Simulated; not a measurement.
# Quasiparticle gap of CsH (rocksalt (001) film, 2 layers)

Wanted: the fundamental gap of CsH (rocksalt (001) film, 2 layers) with a many-body correction, and what it costs.

Calculated with an electronic-structure code; LDA, then G0W0 on it, plane waves, PAW.

### 1. The starting structure

The cell holds 4 atoms: 2 Cs and 2 H. Its edges and angles: a = 4.509 Å, b = 4.509 Å, c = 33.600 Å, α = 90.0°, β = 90.0°, γ = 90.0°. It derives from CsH. Vacuum lies along c.

The start is a generated structure, not a measured one. Spin-orbit coupling is left out unless a step names it. The Coulomb interaction is cut off across the vacuum.

### 2. Relaxation

A relaxation at this level of theory: leftover forces would pass straight into the levels.

This step: DFT, LDA, plane waves, PAW; PAW set soft_1.

Contents of input.yaml:

```yaml
crystal:
  lattice:
    - [4.5085128368, 0.0, 0.0]
    - [0.0, 4.5085128368, 0.0]
    - [0.0, 0.0, 33.6]
  atoms:
    - { symbol: Cs, position: [0.0, 0.0, 0.4525595238] }
    - { symbol: H, position: [0.5, 0.5, 0.4525595238] }
    - { symbol: Cs, position: [0.5, 0.5, 0.5474404762] }
    - { symbol: H, position: [0.0, 0.0, 0.5474404762] }
  periodic: [true, true, false]
kpoints:
  mp_grid: { grid: [6, 6, 1] }
hamiltonian:
  xc: lda
  pseudopotentials: { kind: paw, paw: { folder: soft_1 }, xc_functional: pbe }
scf:
  occupations: { method: fermi_dirac, width: 0.02 }
relax:
  f_tol: 0.02
  max_steps: 100
output:
  write_density: true
  write_potential: true
  elf: true
  volumetric_format: npy
```

Started as:

```
$ dft run input.yaml --threads 2 --pin off --max-ram 92160MiB --backend cuda --events-out ev --progress --plain --runs-dir out --devices 1 --max-vram 13GiB
```

Numbers of over 12 decimals in the logs are rounded to 6 here.

What it wrote:

```text
GPUs: using 1 of 1 available (devices: 1).
Engine: dft, x86_64-unknown-linux-gnu
Pseudopotentials: kind: paw
Pseudopotential: Cs, paw, valence charge 9, recommended cutoff 420 eV (normal), soft_1/Cs.paw
Pseudopotential: H, paw, valence charge 1, recommended cutoff 420 eV (normal), soft_1/H.paw
Functional definition: SPW92
  exchange = slater_x
  correlation = pw_c
device memory: the entry about to start is reckoned to put 2.0 GiB on a device that reports 50.2 GiB free (of which the cap on the GPU budget leaves the run 13.0 GiB)
GPU FFT provider: cuFFT
GPU libraries: cuBLAS 13.8.2, cuFFT 12.4.0, cuSOLVER 12.3.4
Crystal: 4 atoms, lattice volume = 682.977 Å³
Basis set: ecut = 420 eV, 13409 PW (Γ)
Bands: 14, of which v1, the nominal top of the filled ones, is band 10 counted from 1 (9 counted from 0)
Symmetry: 16 space group operations
Space group: P4/nmm (ITA 129), of the structure as read, at distance tolerance 8.8e-5 Å
k-points: 10 of 36
Non-local potential: Cs, projectors of the file, l = 0: 3, l = 1: 2, l = 2: 2, l = 3: 2
Non-local potential: H, projectors of the file, l = 0: 2, l = 1: 1
PAW form: soft (Blöchl's): semilocal exchange-correlation on the pseudo side does not see the compensation charge
PAW frozen core: Cs, regenerated for the run's functional, and the local potential with it (the file was generated under x = pbe(κ = 0.804, μ = 0.219515), c = pbe(β = 0.066725))
PAW one-centre angular grid: Cs, 194 points (default); XC on 64 Gauss nodes
PAW one-centre angular grid: H, 110 points (default); XC on 64 Gauss nodes
Initial density: superposition of atomic densities (neutral atoms: chi_scale 0, normalization atom)
Initial wavefunctions: pseudopotential atomic-orbital guess
GPU buffer pool allocated for 230400 grid points (all kernels)
GPU transforms: local potential and band sums: pruned to the plane-wave sphere, on 32×32×225
Functional: x = slater, c = lda
SCF iter   1: F=—  HF=-11043.478305 eV  |F-HF|=—  |Δ(HF+E_count)|=         —  Δρ=1.83e-2  dr2=4.82e0  ethr=3.10e-3  ⟨swp⟩=16.8  Hψ=1700  notcnv=0
preconditioner: auto → Resta (q_TF=auto, 1.515 Å⁻¹)  ε∞=1.3  [insulator: Δε(μ)=4.307 eV  Ē_g=10.126 eV  σ=0.020 eV  W_gap=1.00  n_scr=44 (ndim 8)  ℏωp=5.7 eV  f_vac=0.696  D(μ)=0.00/eV (n_scr^D=0)  ε∞_Penn≈1.3  vacuum switching on, ρ_ref=7.4e-3 e/Å³]
SCF iter   2: F=—  HF=-11041.657009 eV  |F-HF|=—  |Δ(HF+E_count)|=    1.82e0  Δρ=3.69e-3  dr2=2.65e-1  ethr=3.10e-3  ⟨swp⟩=3.6  Hψ=382  notcnv=0
SCF iter   3: F=—  HF=-11041.601424 eV  |F-HF|=—  |Δ(HF+E_count)|=   5.56e-2  Δρ=2.08e-3  dr2=2.51e-2  ethr=1.33e-3  ⟨swp⟩=2.6  Hψ=284  notcnv=0
SCF iter   4: F=—  HF=-11041.604848 eV  |F-HF|=—  |Δ(HF+E_count)|=   3.42e-3  Δρ=4.37e-4  dr2=4.27e-3  ethr=1.25e-4  ⟨swp⟩=5.0  Hψ=325  notcnv=0
SCF iter   5: F=—  HF=-11041.604042 eV  |F-HF|=—  |Δ(HF+E_count)|=   8.06e-4  Δρ=1.07e-4  dr2=1.44e-4  ethr=2.14e-5  ⟨swp⟩=3.7  Hψ=360  notcnv=0
SCF iter   6: F=-11041.604031 eV  HF=-11041.604032 eV  |F-HF|=9.23e-7  |Δ(HF+E_count)|=   9.72e-6  Δρ=2.10e-5  dr2=4.84e-6  ethr=5.00e-8  ⟨swp⟩=11.6  Hψ=1343  notcnv=0
SCF 1 converged in 6 iterations: F = -11041.604031 eV  dr2 = 4.84e-6
  greatest PAW one-centre occupation: 0.928 electrons in one spin orbital (limit 2), on the Cs atom at site 2 (counted from 0), in its partial waves of l = 0
relax step   1: F+E_penalty+E_count = -11041.60403133 eV  Δ(F+E_penalty+E_count) = +0.000e0 eV  max|allowed force component| = 1.605e-1 eV/Å  Δτ_max = 0.0000 Å  (6 SCF iters, dr2 threshold 1.00e-5 eV, accepted)
[...]
relax step   2: F+E_penalty+E_count = -11041.63991184 eV  Δ(F+E_penalty+E_count) = -3.588e-2 eV  max|allowed force component| = 9.460e-2 eV/Å  Δτ_max = 0.1958 Å  (5 SCF iters, dr2 threshold 1.61e-6 eV, accepted)
[...]
relax step   3: F+E_penalty+E_count = -11041.63760198 eV  Δ(F+E_penalty+E_count) = +2.310e-3 eV  max|allowed force component| = 1.195e-1 eV/Å  Δτ_max = 0.1141 Å  (5 SCF iters, dr2 threshold 5.59e-7 eV, rejected (line search))
[...]
relax step   4: F+E_penalty+E_count = -11041.64517669 eV  Δ(F+E_penalty+E_count) = -5.265e-3 eV  max|allowed force component| = 5.050e-3 eV/Å  Δτ_max = 0.0528 Å  (5 SCF iters, accepted)
device memory: the entry about to start is reckoned to put 1.9 GiB on a device that reports 50.1 GiB free (of which the cap on the GPU budget leaves the run 13.0 GiB)
NSCF: frozen V_eff on 10 k-points, pencils in batches of 32, up to order 56
the band table was solved once a step of the walk had ended and its energy, with any forces and stress, was formed, with the checks that follow a solve (1536 applications of the Hamiltonian). They found nothing against the state; the energy, forces and stress were not computed again (output.eigenvalues in the input reference)
WARN: The output density's exchange-correlation potential varies sharply where the density is thin. Do not read a vacuum level from v_tot or v_xc, or from such a field of the output density. On a cell that repeats whose density bears no net charge and no dipole along the vacuum's axis use v_es (v_loc + v_h of the components); under efield.dipole_correction with no amplitude use v_es + v_field, which holds any externa [...]
SCF converged after 5 iterations
Free energy (F): -11041.645177 eV
Harris-Foulkes:  -11041.645177 eV  (|F-HF|=1.45e-8)
Internal energy: -11041.645177 eV  (E = F + TS)
E sigma→0 (E₀):  -11041.645177 eV
Fermi energy:    -2.120923 eV
--- Per-component energies (eV) ---
  E_band       = -253.961860
  E_kinetic    = 312.392000
  E_local      = -12190.612243  (includes V_loc(G=0)·N_el)
  E_nonlocal   = 51.040671
  E_hartree    = 5945.333280
  E_xc         = -372.658668
  E_vxc        = -297.182823  (∫ρ·V_xc dr)
  E_paw        = -9793.862917  (= ΣΔE_a)
  E_vpaw       = -20.259322  (= ΣTr[D̂ρ^β])
  E_aug_tail   = -0.001613  (compensation charges beyond the density's cutoff)
  E_ewald      = 5006.183193
  E_core_change = 0.541119  (= ΣΔE_core)
  E_smearing   = -0.000000  (= −TS)
  E_closure    = -0.000000  (closes the sum)
  Σ components = -11041.645177   (vs F -11041.645177, Δ=0.00e0)
--- Forces (eV/Å), atoms counted from 1 ---
  atom   1  Cs    -0.00000000     0.00000000     0.00460580
  atom   2  H      0.00000000     0.00000000     0.00505010
  atom   3  Cs    -0.00000000     0.00000000    -0.00460580
  atom   4  H      0.00000000     0.00000000    -0.00505010
  max |Σ_I F_I| component: 2.57e-27 eV/Å
--- Band table (eV; the first three rows and the last of 10) ---
  k-point 0: bands = [... 6 lower, -11.2873, -11.2873, -4.6894, -4.2804, -0.8605 (-0.8606°), -0.5498 (-0.5505°), -0.0508, 0.2964]
  k-point 1: bands = [... 6 lower, -11.3997, -11.2878, -4.4225, -4.0626, -0.7785 (-0.7785°), -0.3904 (-0.3909°), 0.0990, 0.4853]
  k-point 2: bands = [... 6 lower, -11.3855, -11.2975, -3.8290, -3.5996, -0.7991 (-0.7991°), -0.1171 (-0.1171°), 0.0469, 0.3010]
  k-point 9: bands = [... 6 lower, -11.6019, -11.6019, -4.1338, -4.1338, 0.1345, 0.1345, 1.4764, 1.4764]
  ° read free of the cell's end (the report's vacuum.weakly_bound_levels)
--- Relaxed structure (4 steps of the walk, 3 accepted, 0 SCFs on fresh bases) ---
  F+E_penalty+E_count = -11041.64517669 eV   max|allowed force component| = 5.050e-3 eV/Å
  cell:  # Å, volume = 682.9767 Å³
    - [4.5085128368, 0.0, 0.0]
    - [0.0, 4.5085128368, 0.0]
    - [0.0, 0.0, 33.6]
  atoms:
    - { symbol: Cs, position: [0, 0, 0.454557] }
    - { symbol: H, position: [0.5, 0.5, 0.458224] }
    - { symbol: Cs, position: [0.5, 0.5, 0.545443] }
    - { symbol: H, position: [0, 0, 0.541776] }
```

The job ended after 6.5 s (1 × NVIDIA H100 80GB HBM3 (shared by 6 runs) with 2 threads of AMD EPYC 7R13 (Zen 3), shared host; peak memory 1 GiB; 7.7 s of CPU time).

The steps of the relaxation:

```tsv
step	energy less that of the first step (eV)	largest force component (eV/Å)
1	0.0000	0.1605
2	-0.0359	0.0946
3	-0.0336	0.1195
4	-0.0411	0.0050
```

Relaxation step 3 was tried and not accepted.

The run keeps the 16 symmetry operations that it works with, so distortions that break them were not tested.

The atoms that moved most (Å):

```tsv
atom	dx	dy	dz	length
H2	0.000	0.000	0.190	0.190
H4	0.000	0.000	-0.190	0.190
Cs3	0.000	0.000	-0.067	0.067
Cs1	0.000	0.000	0.067	0.067
```

The relaxed structure:

```xyz
4
Lattice="4.5085 0.0000 0.0000 0.0000 4.5085 0.0000 0.0000 0.0000 33.6000" Properties=species:S:1:pos:R:3
Cs    0.0000    0.0000   15.2731
H     2.2543    2.2543   15.3963
Cs    2.2543    2.2543   18.3269
H     0.0000    0.0000   18.2037
```

### 3. The LDA band structure

Levels along a band path, at the cheap level, show where the edges lie and whether the meshes to come will hold them.

The cell differs from the one that the last finished run ended in (c 33.600 → 29.300 Å).

Contents of input.yaml:

```yaml
crystal:
  lattice:
    - [4.5085128368, 0.0, 0.0]
    - [0.0, 4.5085128368, 0.0]
    - [0.0, 0.0, 29.3]
  atoms:
    - { symbol: Cs, position: [0.0, 0.0, 0.4478882943] }
    - { symbol: H, position: [0.5, 0.5, 0.4520930611] }
    - { symbol: Cs, position: [0.5, 0.5, 0.5521117057] }
    - { symbol: H, position: [0.0, 0.0, 0.5479069389] }
  periodic: [true, true, false]
kpoints:
  mp_grid: { grid: [4, 4, 1] }
  band_path:
    path: [[0, 0, 0], [0.5, 0, 0], [0.5, 0.5, 0], [0, 0.5, 0], [0, 0, 0]]
    npoints: 10
hamiltonian:
  xc: lda
  pseudopotentials: { kind: paw, paw: { folder: soft_1 }, xc_functional: pbe }
scf:
  occupations: { method: fermi_dirac, width: 0.02 }
  n_extra_bands: 5
output:
  eigenvalues: true
  forces: true
  stress: true
  write_density: true
  write_potential: true
  elf: true
  volumetric_format: npy
```

What it wrote:

```text
[...]
GPUs: using 1 of 1 available (devices: 1).
[...]
GPU FFT provider: cuFFT
GPU libraries: cuBLAS 13.8.2, cuFFT 12.4.0, cuSOLVER 12.3.4
Crystal: 4 atoms, lattice volume = 595.572 Å³
Basis set: ecut = 420 eV, 11681 PW (Γ)
Bands: 15, of which v1, the nominal top of the filled ones, is band 10 counted from 1 (9 counted from 0)
Symmetry: 16 space group operations
[...]
k-points: 6 of 16
[...]
GPU buffer pool allocated for 204800 grid points (all kernels)
[...]
SCF iter   1: F=—  HF=-11043.618140 eV  |F-HF|=—  |Δ(HF+E_count)|=         —  Δρ=1.99e-2  dr2=5.07e0  ethr=3.10e-3  ⟨swp⟩=15.0  Hψ=982  notcnv=0
[...]
SCF iter   8: F=-11041.644074 eV  HF=-11041.644074 eV  |F-HF|=3.05e-9  |Δ(HF+E_count)|=   1.44e-8  Δρ=5.03e-7  dr2=5.14e-9  ethr=5.00e-10  ⟨swp⟩=22.7  Hψ=1029  notcnv=0
SCF 1 converged in 8 iterations: F = -11041.644074 eV  dr2 = 5.14e-9
[...]
NSCF: frozen V_eff on 41 k-points
[...]
SCF converged after 8 iterations
Free energy (F): -11041.644074 eV
[...]
Internal energy: -11041.644074 eV  (E = F + TS)
E sigma→0 (E₀):  -11041.644074 eV
Fermi energy:    -2.118051 eV
[...]
--- Forces (eV/Å), atoms counted from 1 ---
  atom   1  Cs     0.00000000     0.00000000     0.00313372
  atom   2  H      0.00000000     0.00000000     0.00635170
  atom   3  Cs     0.00000000     0.00000000    -0.00313372
  atom   4  H      0.00000000     0.00000000    -0.00635170
  max |Σ_I F_I| component: 8.67e-19 eV/Å
--- 2D stress c σ (N/m, compression-positive) ---
       -1.119999       0.000000       0.000000
        0.000000      -1.119999       0.000000
        0.000000       0.000000       0.000000
  P = ½ c Tr σ = -1.1200 N/m
--- Band table (eV; the first three rows and the last of 6) ---
  k-point 0: bands = [... 6 lower, -11.2870, -11.2870, -4.6882, -4.2791, -0.8596 (-0.8604°), -0.5469 (-0.5501°), -0.0503 (-0.0502°), 0.4879, ... 1 higher]
  k-point 1: bands = [... 6 lower, -11.4141, -11.2902, -4.1396, -3.8355, -0.7475 (-0.7476°), -0.2031 (-0.2049°), 0.1842 (0.1809°), 0.4334, ... 1 higher]
  k-point 2: bands = [... 6 lower, -11.3302, -11.3302, -3.3996, -3.3996, -0.8036, -0.8036, 0.4412, 0.4412, ... 1 higher]
  k-point 5: bands = [... 6 lower, -11.6016, -11.6016, -4.1325, -4.1325, 0.1350, 0.1350, 1.4767, 1.4767, ... 1 higher]
  ° read free of the cell's end (the report's vacuum.weakly_bound_levels)
```

The job ended after 9.9 s (1 × NVIDIA H100 80GB HBM3 (shared by 6 runs) with 2 threads; peak memory 1 GiB; 10 s of CPU time).

This step gave:

```yaml
filled_bands: 10
gap: 2.530 eV
valence_top_at: k = (0.450, 0.000, 0.000)
conduction_bottom_at: k = (0.450, 0.000, 0.000)
least_direct_gap: 2.530 eV
cell_height: 29.30 Å
thickness_between_outer_atoms: 3.054 Å
ionisation_potential_top_face: 3.393 eV
electron_affinity_top_face: 0.8626 eV
```

The gap is direct, at (0.450, 0.000, 0.000).

Electronic bands along the path, in eV, zero at the top of the highest nominally filled band:

```tsv
point	band 7	band 8	band 9	band 10	band 11	band 12	band 13	band 14
Γ	-7.89	-7.89	-1.30	-0.89	2.53	2.85	3.34	3.88
halfway	-8.02	-7.90	-0.75	-0.44	2.65	3.19	3.58	3.83
X	-7.94	-7.94	-0.01	-0.01	2.59	2.59	3.83	3.83
halfway	-8.09	-8.09	-0.40	-0.40	3.25	3.25	4.21	4.21
S	-8.21	-8.21	-0.74	-0.74	3.53	3.53	4.87	4.87
halfway	-8.09	-8.09	-0.40	-0.40	3.25	3.25	4.21	4.21
Y	-7.94	-7.94	-0.01	-0.01	2.59	2.59	3.83	3.83
halfway	-8.02	-7.90	-0.75	-0.44	2.65	3.19	3.58	3.83
Γ	-7.89	-7.89	-1.30	-0.89	2.53	2.85	3.34	3.88
```

The electronic bands as a text plot (rows in eV, shown from -8.0 to 4.0 only):

```
    3.7 |++++ +++++++++++++      ++++++++       ++++++++++++  +++
    3.2 |+++++++++++        +++++        +++++        +++++++++++
    2.7 |+++++++++++++++++++                  +++++++++++++++++++
    2.2 |
    1.7 |
    1.2 |
    0.7 |
    0.2 |            *                              *
   -0.3 |      ****************            ****************
   -0.8 |*********             ************             *********
   -1.3 |*****                                              *****
   -1.8 |
   -2.3 |
   -2.8 |
   -3.3 |
   -3.8 |
   -4.3 |
   -4.8 |
   -5.3 |
   -5.8 |
   -6.3 |
   -6.8 |
   -7.3 |
   -7.8 |******************                     *****************
         Γ             X             S             Y            Γ
```

Electrostatic potential energy in the ca plane at fractional y = 0.000, with atoms of Cs and H within 0.2 Å of it. With pseudopotentials it is smooth inside the atoms' cores, unlike the true potential.

Values in eV, 7 rows by 16 columns, each cell a mean:
```
  0   0   0   0   0  -1  -4 -24 -25  -5  -3  -3   2   1   0   0
  0   0   0   0   0   0  -2 -12 -13  -2   1   1   1   0   0   0
  0   0   0   0   0   0  -1  -2  -2   0   0   0   0   0   0   0
  0   0   0   0   0   0   0   0   0   0   0   0   0   0   0   0
  0   0   0   0   0   0  -1  -3  -3  -1   1   1   0   0   0   0
  0   0   0   0   0   0  -2 -17 -19  -2   1   1   1   0   0   0
  0   0   0   0   0  -1  -5 -25 -26  -6  -7  -7   2   1   0   0
```
Columns run along c (16.0 Å, from fractional 0.18 to 0.72 of the cell; values clipped at the 3rd and 97th percentile), rows up along a (4.5 Å). Atoms in or near the plane, at fractional coordinates: Cs at (0.45, 0.00), H at (0.55, 0.00).

ELF in the ca plane at fractional y = 0.000, with atoms of Cs and H within 0.2 Å of it. It is the smooth field of the valence electrons, not physical close to the nuclei.

Ten even steps from '0' (0.00 × 1e-1) to '9' (9.99 × 1e-1), each cell a mean:
```
00000000000000002578843786149999999975200000
00000000000000001468888885139999998642000000
00000000000000000146888862027888754210000000
00000000000000000013455420002332110000000000
00000000000000000000011000000000000000000000
00000000000000000000000000000000000000000000
00000000000000000000000000000000000000000000
00000000000000000001233210000110000000000000
00000000000000000125677751014665431100000000
00000000000000000367888874038999986421000000
00000000000000002578866886149999999863100000
00000000000000002588721686249999999985200000
```
Columns run along c (16.0 Å, from fractional 0.18 to 0.72 of the cell), rows up along a (4.5 Å). Atoms in or near the plane, at fractional coordinates: Cs at (0.45, 0.00), H at (0.55, 0.00).

(Part 1 of 2 ends here.)

[Paths, hosts, dates, memory and timing lines, banners, echoed tables and standing remarks are left out of the program output.]

[Logs are printed without paths, hosts, clocks, repeated set-up lines and the standing remarks that a program may print on its own settings, such as how far it seeks lower states.]

[Runs of the session that timed out or met a known fault of the program may be left out.]

[Cells called generated may have been cut or substituted from an entry of the Crystallography Open Database or the Materials Project.]

[Hosts, paths, dates, database ids (printed as entryN), source tags and the programs' standing remarks are cut or masked in the printed files.]
